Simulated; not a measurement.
# Se on Al(100): change of the work function, part 2 of 5

How does Se on the hollow site change the work function of Al(100) as the layer fills?

Plane-wave DFT, PBE-D3(BJ), built-in PAW.

So far, work function, upper face (eV): step 2 (the clean slab) 4.33.

### 3. Adsorbate added, k-mesh 4×4×1, coverage 0.111 ML

System of this step: Se/Al(100). The cell holds 37 atoms: 36 Al and 1 Se. Cell: a = 8.591 Å, b = 8.591 Å, c = 25.664 Å, α = 90.0°, β = 90.0°, γ = 90.0°. Vacuum lies along c.

The clean slab as it ended is repeated in the plane and the adsorbate is set on one face; the cell's size fixes the coverage, and the k-mesh shrinks with it to keep the sampling density about even. Adsorbate and upper layers relax, since the dipole depends on the height.

input.yaml

```yaml
crystal:
  lattice:
    - [8.5913473914, 0.0, 0.0]
    - [0.0, 8.5913473914, 0.0]
    - [0.0, 0.0, 25.6640007616]
  atoms:
    - { symbol: Al, position: [0.1666666667, 0.1666666667, 0.3506857751] }
    - { symbol: Al, position: [0.0, 0.0, 0.4295900745] }
    - { symbol: Al, position: [0.1666666667, 0.1666666667, 0.5102724076] }
    - { symbol: Al, position: [0.0, 0.0, 0.5901847195] }
    - { symbol: Al, position: [0.1666666667, 0.5, 0.3506857751] }
    - { symbol: Al, position: [0.0, 0.3333333333, 0.4295900745] }
    - { symbol: Al, position: [0.1666666667, 0.5, 0.5102724076] }
    - { symbol: Al, position: [0.0, 0.3333333333, 0.5901847195] }
    - { symbol: Al, position: [0.1666666667, 0.8333333333, 0.3506857751] }
    - { symbol: Al, position: [0.0, 0.6666666667, 0.4295900745] }
    - { symbol: Al, position: [0.1666666667, 0.8333333333, 0.5102724076] }
    - { symbol: Al, position: [0.0, 0.6666666667, 0.5901847195] }
    - { symbol: Al, position: [0.5, 0.1666666667, 0.3506857751] }
    - { symbol: Al, position: [0.3333333333, 0.0, 0.4295900745] }
    - { symbol: Al, position: [0.5, 0.1666666667, 0.5102724076] }
    - { symbol: Al, position: [0.3333333333, 0.0, 0.5901847195] }
    - { symbol: Al, position: [0.5, 0.5, 0.3506857751] }
    - { symbol: Al, position: [0.3333333333, 0.3333333333, 0.4295900745] }
    - { symbol: Al, position: [0.5, 0.5, 0.5102724076] }
    - { symbol: Al, position: [0.3333333333, 0.3333333333, 0.5901847195] }
    - { symbol: Al, position: [0.5, 0.8333333333, 0.3506857751] }
    - { symbol: Al, position: [0.3333333333, 0.6666666667, 0.4295900745] }
    - { symbol: Al, position: [0.5, 0.8333333333, 0.5102724076] }
    - { symbol: Al, position: [0.3333333333, 0.6666666667, 0.5901847195] }
    - { symbol: Al, position: [0.8333333333, 0.1666666667, 0.3506857751] }
    - { symbol: Al, position: [0.6666666667, 0.0, 0.4295900745] }
    - { symbol: Al, position: [0.8333333333, 0.1666666667, 0.5102724076] }
    - { symbol: Al, position: [0.6666666667, 0.0, 0.5901847195] }
    - { symbol: Al, position: [0.8333333333, 0.5, 0.3506857751] }
    - { symbol: Al, position: [0.6666666667, 0.3333333333, 0.4295900745] }
    - { symbol: Al, position: [0.8333333333, 0.5, 0.5102724076] }
    - { symbol: Al, position: [0.6666666667, 0.3333333333, 0.5901847195] }
    - { symbol: Al, position: [0.8333333333, 0.8333333333, 0.3506857751] }
    - { symbol: Al, position: [0.6666666667, 0.6666666667, 0.4295900745] }
    - { symbol: Al, position: [0.8333333333, 0.8333333333, 0.5102724076] }
    - { symbol: Al, position: [0.6666666667, 0.6666666667, 0.5901847195] }
    - { symbol: Se, position: [0.1666666667, 0.1666666667, 0.6493142249] }
kpoints:
  mp_grid: { grid: [4, 4, 1] }
hamiltonian:
  xc: pbe
  dispersion: d3bj
scf:
  occupations: { method: fermi_dirac, width: 0.1 }
  convergence: { dr2_threshold: 1.0e-08 }
efield:
  axis: 3
  dipole_correction: true
  ramp_position: 0.97
  ramp_width: 0.06
relax:
  f_tol: 0.02
  max_steps: 60
  constraints:
    - { sites: [0, 1, 4, 5, 8, 9, 12, 13, 16, 17, 20, 21, 24, 25, 28, 29, 32, 33] }
output:
  bader: true
  write_potential: true
  write_density: true
  volumetric_format: npy
```

On the command line:

```console
dft run input.yaml --threads 4 --pin off --max-ram 6144MiB --backend cpu --events-out ev --progress --plain --runs-dir out
```

Numbers of over 12 decimals in the logs are rounded to 6 here.

The log of the run:

```text
[...]
Crystal: 37 atoms, lattice volume = 1894.292 Å³
Basis set: ecut = 420 eV, 37085 PW (Γ), exchange–correlation on 120×120×360 points (8 copies of the dense FFT grid, shifted against one another)
Bands: 99, of which v1, the nominal top of the filled ones, is band 62 counted from 1 (61 counted from 0)
Symmetry: 8 space group operations
[...]
k-points: 6 of 16
[...]
SCF iter   1: F=—  HF=-24820.983575 eV  |F-HF|=—  |Δ(HF+E_count)|=         —  Δρ=1.71e-3  dr2=9.52e-1  ethr=1.77e-3  p=-0.056 e·Å  D=-5.36e-3 V/Å  ΔV_dip=0.14 eV  dr2_dipole=1.80e-1  V_vac-E_F(+/−)=4.30/4.16 eV  ⟨swp⟩=9.5  Hψ=3437  notcnv=0  defer=9
[...]
SCF iter   8: F=-24820.926860 eV  HF=-24820.926860 eV  |F-HF|=1.42e-8  |Δ(HF+E_count)|=   7.02e-8  Δρ=2.60e-7  dr2=2.72e-9  ethr=8.06e-12  p=0.016 e·Å  D=1.51e-3 V/Å  ΔV_dip=-0.04 eV  dr2_dipole=1.09e-10  V_vac-E_F(+/−)=4.26/4.30 eV  ⟨swp⟩=10.5  Hψ=4003  notcnv=0
SCF 1 converged in 8 iterations: F = -24820.926860 eV  dr2 = 2.72e-9
[...]
relax step   1: F+E_penalty+E_count = -24820.92685987 eV  Δ(F+E_penalty+E_count) = +0.000e0 eV  max|allowed force component| = 1.378e0 eV/Å  Δτ_max = 0.0000 Å  (8 SCF iters, accepted)
[...]
SCF iter   9: F=-24821.248708 eV  HF=-24821.248708 eV  |F-HF|=1.30e-8  |Δ(HF+E_count)|=   2.91e-8  Δρ=1.62e-7  dr2=4.67e-10  ethr=8.06e-12  p=-0.023 e·Å  D=-2.19e-3 V/Å  ΔV_dip=0.06 eV  dr2_dipole=3.47e-12  V_vac-E_F(+/−)=4.39/4.34 eV  ⟨swp⟩=9.7  Hψ=3521  notcnv=0
SCF 2 converged in 9 iterations: F = -24821.248708 eV  dr2 = 4.67e-10
relax step   2: F+E_penalty+E_count = -24821.24870796 eV  Δ(F+E_penalty+E_count) = -3.218e-1 eV  max|allowed force component| = 1.593e-1 eV/Å  Δτ_max = 0.1929 Å  (9 SCF iters, accepted)
SCF iter   1: F=—  HF=-24821.260896 eV  |F-HF|=—  |Δ(HF+E_count)|=         —  Δρ=5.83e-4  dr2=3.67e-2  ethr=2.61e-4  p=-0.023 e·Å  D=-2.19e-3 V/Å  ΔV_dip=0.06 eV  dr2_dipole=3.64e-3  V_vac-E_F(+/−)=4.38/4.33 eV  ⟨swp⟩=2.0  Hψ=1271  notcnv=0  defer=25
[...]
SCF iter   7: F=-24821.258653 eV  HF=-24821.258653 eV  |F-HF|=1.64e-8  |Δ(HF+E_count)|=   1.30e-7  Δρ=3.05e-7  dr2=2.83e-9  ethr=8.06e-12  p=-0.028 e·Å  D=-2.63e-3 V/Å  ΔV_dip=0.07 eV  dr2_dipole=3.60e-11  V_vac-E_F(+/−)=4.40/4.33 eV  ⟨swp⟩=10.7  Hψ=3853  notcnv=0
SCF 3 converged in 7 iterations: F = -24821.258653 eV  dr2 = 2.83e-9
relax step   3: F+E_penalty+E_count = -24821.25865259 eV  Δ(F+E_penalty+E_count) = -9.945e-3 eV  max|allowed force component| = 3.215e-2 eV/Å  Δτ_max = 0.0562 Å  (7 SCF iters, accepted)
SCF iter   1: F=—  HF=-24821.257258 eV  |F-HF|=—  |Δ(HF+E_count)|=         —  Δρ=6.54e-5  dr2=2.57e-4  ethr=3.41e-6  p=-0.028 e·Å  D=-2.63e-3 V/Å  ΔV_dip=0.07 eV  dr2_dipole=3.17e-6  V_vac-E_F(+/−)=4.40/4.33 eV  ⟨swp⟩=2.0  Hψ=1180  notcnv=0  defer=25
[...]
SCF iter   6: F=-24821.258877 eV  HF=-24821.258877 eV  |F-HF|=6.76e-9  |Δ(HF+E_count)|=   4.23e-8  Δρ=2.10e-7  dr2=2.20e-9  ethr=8.06e-12  p=-0.027 e·Å  D=-2.58e-3 V/Å  ΔV_dip=0.07 eV  dr2_dipole=4.91e-13  V_vac-E_F(+/−)=4.40/4.33 eV  ⟨swp⟩=10.0  Hψ=3646  notcnv=0
SCF 4 converged in 6 iterations: F = -24821.258877 eV  dr2 = 2.20e-9
relax step   4: F+E_penalty+E_count = -24821.25887749 eV  Δ(F+E_penalty+E_count) = -2.249e-4 eV  max|allowed force component| = 6.743e-3 eV/Å  Δτ_max = 0.0078 Å  (6 SCF iters, accepted)
NSCF: frozen V_eff on 6 k-points
the band table was solved once a step of the walk had ended and its energy, with any forces and stress, was formed, with the checks that follow a solve (3732 applications of the Hamiltonian). They found nothing against the state; the energy, forces and stress were not computed again (output.eigenvalues in the input reference)
[...]
SCF converged after 6 iterations
Free energy (F): -24821.258877 eV
[...]
Internal energy: -24820.832800 eV  (E = F + TS)
E sigma→0 (E₀):  -24821.045839 eV
Entropy (-TS):   -0.426078 eV (-11.516 meV/atom)
Fermi energy:    -0.285653 eV
Dipole field:    D = -0.002579 V/Å  (p = -0.026994 e·Å, saw-weighted, corrected)
Work function:   Φ+ = 4.3951 eV   Φ− = 4.3290 eV
[...]
--- Forces (eV/Å), atoms counted from 1 ---
  atom   1  Al    -0.00000000     0.00000000    -0.07477174
  atom   2  Al    -0.00862386    -0.00862386     0.04659975
  atom   3  Al    -0.00000000     0.00000000    -0.00316092
  atom   4  Al    -0.00057594    -0.00057594     0.00013864
  atom   5  Al     0.00000000    -0.00413454    -0.01222246
  atom   6  Al    -0.00862386     0.00862386     0.04659975
  atom   7  Al     0.00000000    -0.00088069    -0.00117594
  atom   8  Al    -0.00057594     0.00057594     0.00013864
  atom   9  Al     0.00000000     0.00413454    -0.01222246
  atom  10  Al     0.08116530     0.00000000    -0.05090914
  atom  11  Al     0.00000000     0.00088069    -0.00117594
  atom  12  Al     0.00079581     0.00000000     0.00032660
  atom  13  Al    -0.00413454     0.00000000    -0.01222246
  atom  14  Al     0.00862386    -0.00862386     0.04659975
  atom  15  Al    -0.00088069     0.00000000    -0.00117594
  atom  16  Al     0.00057594    -0.00057594     0.00013864
  atom  17  Al    -0.03162328    -0.03162328     0.05244350
  atom  18  Al     0.00862386     0.00862386     0.04659975
  atom  19  Al    -0.00022117    -0.00022117    -0.00260362
  atom  20  Al     0.00057594     0.00057594     0.00013864
  atom  21  Al    -0.03162328     0.03162328     0.05244350
  atom  22  Al    -0.08116530     0.00000000    -0.05090914
  atom  23  Al    -0.00022117     0.00022117    -0.00260362
  atom  24  Al    -0.00079581     0.00000000     0.00032660
  atom  25  Al     0.00413454     0.00000000    -0.01222246
  atom  26  Al     0.00000000     0.08116530    -0.05090914
  atom  27  Al     0.00088069     0.00000000    -0.00117594
  atom  28  Al     0.00000000     0.00079581     0.00032660
  atom  29  Al     0.03162328    -0.03162328     0.05244350
  atom  30  Al     0.00000000    -0.08116530    -0.05090914
  atom  31  Al     0.00022117    -0.00022117    -0.00260362
  atom  32  Al     0.00000000    -0.00079581     0.00032660
  atom  33  Al     0.03162328     0.03162328     0.05244350
  atom  34  Al    -0.00000000     0.00000000    -0.05920650
  atom  35  Al     0.00022117     0.00022117    -0.00260362
  atom  36  Al     0.00000000     0.00000000     0.00000207
  atom  37  Se     0.00000000     0.00000000     0.00674306
  max |Σ_I F_I| component: 4.68e-6 eV/Å
--- Band table (eV; the first three rows and the last of 6) ---
  k-point 0: bands = [... 58 lower, -0.5730, -0.5474, -0.5474, -0.5360, -0.4610, -0.3917, -0.3750, -0.3750, ... 33 higher]
  k-point 1: bands = [... 58 lower, -0.8834, -0.7777, -0.4963, -0.0653, -0.0634, -0.0208, 0.0778, 0.0933, ... 33 higher]
  k-point 2: bands = [... 58 lower, -0.8757, -0.8628, -0.6407, -0.1071, 0.0100, 0.0733, 0.4390, 0.4417, ... 33 higher]
  k-point 5: bands = [... 58 lower, -0.6508, -0.0436, 0.0090, 0.1545, 0.2124, 0.2428, 0.2428, 0.2533, ... 33 higher]
--- Relaxed structure (4 steps of the walk, 4 accepted, 0 SCFs on fresh bases) ---
  F+E_penalty+E_count = -24821.25887749 eV   max|allowed force component| = 6.743e-3 eV/Å
  atoms:
    - { symbol: Al, position: [0.166667, 0.166667, 0.350686] }
    - { symbol: Al, position: [1.6666659794015235e-11, 1.6666659794015235e-11, 0.429590] }
    - { symbol: Al, position: [0.166667, 0.166667, 0.506264] }
    - { symbol: Al, position: [-0.00426814, -0.00426814, 0.583977] }
    - { symbol: Al, position: [0.166667, 0.500000, 0.350686] }
    - { symbol: Al, position: [1.6666659794015235e-11, 0.333333, 0.429590] }
    - { symbol: Al, position: [0.166667, 0.499606, 0.507748] }
    - { symbol: Al, position: [-0.00426814, 0.337601, 0.583977] }
    - { symbol: Al, position: [0.166667, 0.833333, 0.350686] }
    - { symbol: Al, position: [1.6666659794015235e-11, 0.666667, 0.429590] }
    - { symbol: Al, position: [0.166667, 0.833727, 0.507748] }
    - { symbol: Al, position: [-0.000861277, 0.666667, 0.585574] }
    - { symbol: Al, position: [0.500000, 0.166667, 0.350686] }
    - { symbol: Al, position: [0.333333, 1.6666659794015235e-11, 0.429590] }
    - { symbol: Al, position: [0.499606, 0.166667, 0.507748] }
    - { symbol: Al, position: [0.337601, -0.00426814, 0.583977] }
    - { symbol: Al, position: [0.500000, 0.500000, 0.350686] }
    - { symbol: Al, position: [0.333333, 0.333333, 0.429590] }
    - { symbol: Al, position: [0.501853, 0.501853, 0.505157] }
    - { symbol: Al, position: [0.337601, 0.337601, 0.583977] }
    - { symbol: Al, position: [0.500000, 0.833333, 0.350686] }
    - { symbol: Al, position: [0.333333, 0.666667, 0.429590] }
    - { symbol: Al, position: [0.501853, 0.831481, 0.505157] }
    - { symbol: Al, position: [0.334195, 0.666667, 0.585574] }
    - { symbol: Al, position: [0.833333, 0.166667, 0.350686] }
    - { symbol: Al, position: [0.666667, 1.6666659794015235e-11, 0.429590] }
    - { symbol: Al, position: [0.833727, 0.166667, 0.507748] }
    - { symbol: Al, position: [0.666667, -0.000861277, 0.585574] }
    - { symbol: Al, position: [0.833333, 0.500000, 0.350686] }
    - { symbol: Al, position: [0.666667, 0.333333, 0.429590] }
    - { symbol: Al, position: [0.831481, 0.501853, 0.505157] }
    - { symbol: Al, position: [0.666667, 0.334195, 0.585574] }
    - { symbol: Al, position: [0.833333, 0.833333, 0.350686] }
    - { symbol: Al, position: [0.666667, 0.666667, 0.429590] }
    - { symbol: Al, position: [0.831481, 0.831481, 0.505157] }
    - { symbol: Al, position: [0.666667, 0.666667, 0.584530] }
    - { symbol: Se, position: [0.166667, 0.166667, 0.648196] }
--- Bader charges: 37 sites ---
  site symbol  charge [e]  shift [e]
     0     Al      0.0041     0.0000
     1     Al     -0.0242     0.0000
     2     Al     -0.0055     0.0000
     3     Al      0.2867     0.0005
     4     Al      0.0197     0.0000
     5     Al     -0.0242     0.0000
     6     Al      0.0465     0.0001
     7     Al      0.2867     0.0005
     8     Al      0.0197     0.0000
     9     Al     -0.0182     0.0000
    10     Al      0.0466     0.0001
    11     Al      0.0391     0.0000
    12     Al      0.0197     0.0000
    13     Al     -0.0242     0.0000
    14     Al      0.0466     0.0001
    15     Al      0.2867     0.0005
    16     Al      0.0159     0.0000
    17     Al     -0.0242     0.0000
    18     Al     -0.0212     0.0000
    19     Al      0.2867     0.0005
    20     Al      0.0159     0.0000
    21     Al     -0.0182     0.0000
    22     Al     -0.0212     0.0000
    23     Al      0.0391     0.0000
    24     Al      0.0197     0.0000
    25     Al     -0.0182     0.0000
    26     Al      0.0465     0.0001
    27     Al      0.0391     0.0000
    28     Al      0.0158     0.0000
    29     Al     -0.0182     0.0000
    30     Al     -0.0212     0.0000
    31     Al      0.0391     0.0000
    32     Al      0.0159     0.0000
    33     Al     -0.0025     0.0000
    34     Al     -0.0211     0.0000
    35     Al      0.0054     0.0000
    36     Se     -1.3793     0.0021
  estimated error of the sums over rays = 5.2e-4 e
```

Wall time 6.3 min (4 threads of Arm Neoverse N1, shared host); peak memory 3.6 GiB.

Step by step:

```csv
step,energy less that of the first step (eV),largest force component (eV/Å)
1,0.0000,1.3784
2,-0.3218,0.1593
3,-0.3318,0.0321
4,-0.3320,0.0067
```

Forces are held to the 8 operations that the run works with; a distortion that breaks them can't arise in this run.

The atoms that moved most (Å):

```csv
atom,dx,dy,dz,length
Al4,-0.037,-0.037,-0.159,0.168
Al8,-0.037,0.037,-0.159,0.168
Al16,0.037,-0.037,-0.159,0.168
Al20,0.037,0.037,-0.159,0.168
Al36,0.000,0.000,-0.145,0.145
Al31,-0.016,0.016,-0.131,0.133
Al19,0.016,0.016,-0.131,0.133
Al23,0.016,-0.016,-0.131,0.133
```

The relaxed structure:

```xyz
37
Lattice="8.5913 0.0000 0.0000 0.0000 8.5913 0.0000 0.0000 0.0000 25.6640" Properties=species:S:1:pos:R:3
Al    1.4319    1.4319    9.0000
Al    0.0000    0.0000   11.0250
Al    1.4319    1.4319   12.9928
Al   -0.0367   -0.0367   14.9872
Al    1.4319    4.2957    9.0000
Al    0.0000    2.8638   11.0250
Al    1.4319    4.2923   13.0308
Al   -0.0367    2.9005   14.9872
Al    1.4319    7.1595    9.0000
Al    0.0000    5.7276   11.0250
Al    1.4319    7.1628   13.0308
Al   -0.0074    5.7276   15.0282
Al    4.2957    1.4319    9.0000
Al    2.8638    0.0000   11.0250
Al    4.2923    1.4319   13.0308
Al    2.9005   -0.0367   14.9872
Al    4.2957    4.2957    9.0000
Al    2.8638    2.8638   11.0250
Al    4.3116    4.3116   12.9643
Al    2.9005    2.9005   14.9872
Al    4.2957    7.1595    9.0000
Al    2.8638    5.7276   11.0250
Al    4.3116    7.1435   12.9643
Al    2.8712    5.7276   15.0282
Al    7.1595    1.4319    9.0000
Al    5.7276    0.0000   11.0250
Al    7.1628    1.4319   13.0308
Al    5.7276   -0.0074   15.0282
Al    7.1595    4.2957    9.0000
Al    5.7276    2.8638   11.0250
Al    7.1435    4.3116   12.9643
Al    5.7276    2.8712   15.0282
Al    7.1595    7.1595    9.0000
Al    5.7276    5.7276   11.0250
Al    7.1435    7.1435   12.9643
Al    5.7276    5.7276   15.0014
Se    1.4319    1.4319   16.6353
```

Numbers from this step:

```
energy at zero smearing        : -24821.0458 eV
work function, upper face      : 4.395 eV
work function, lower face      : 4.329 eV
dipole along the normal        : -0.02699 e·Å
step between the vacuum levels : 0.06618 eV
```

Running mean over 2.025 Å of the planar mean; the ramp of the sawtooth is left out. Table of electron's electrostatic potential energy less the Fermi level by z:

```csv
z (Å),electron's electrostatic potential energy less the Fermi level (eV)
3.0,4.33
3.5,4.33
4.0,4.33
4.5,4.33
5.0,4.32
5.5,4.31
6.0,4.26
6.5,4.09
7.0,3.53
7.5,1.90
8.0,-0.497
8.5,-2.80
9.0,-4.17
9.5,-4.49
10.0,-4.55
10.5,-4.58
11.0,-4.62
11.5,-4.73
12.0,-4.76
12.5,-4.73
13.0,-4.63
13.5,-4.62
14.0,-4.63
14.5,-4.61
15.0,-4.41
15.5,-3.32
16.0,-1.29
16.5,0.942
17.0,2.67
17.5,3.51
18.0,3.99
18.5,4.28
19.0,4.37
19.5,4.39
20.0,4.39
20.5,4.39
21.0,4.39
21.5,4.40
22.0,4.40
22.5,4.40
```

The relaxation took 4 steps and lowered the energy by 0.33 eV; the largest force on the free atoms ends at 0.0067 eV/Å.

The covered face has 4.40 eV, +0.07 eV against the clean one; the bare back face has moved by -0.01 eV, a measure of how thin the slab is.

[end of part 2 of 5]

[Logs are printed without paths, hosts, clocks, repeated set-up lines and the standing remarks that a program may print on its own settings, such as how far it seeks lower states.]

[Hosts, paths, dates, database ids (printed as entryN), source tags and the programs' standing remarks are cut or masked in the printed files.]

[Maps of the electrostatic potential energy from the program leave out the sawtooth potential of an applied field or a dipole correction, so their vacuum need not be flat; planar profiles and work functions include it.]
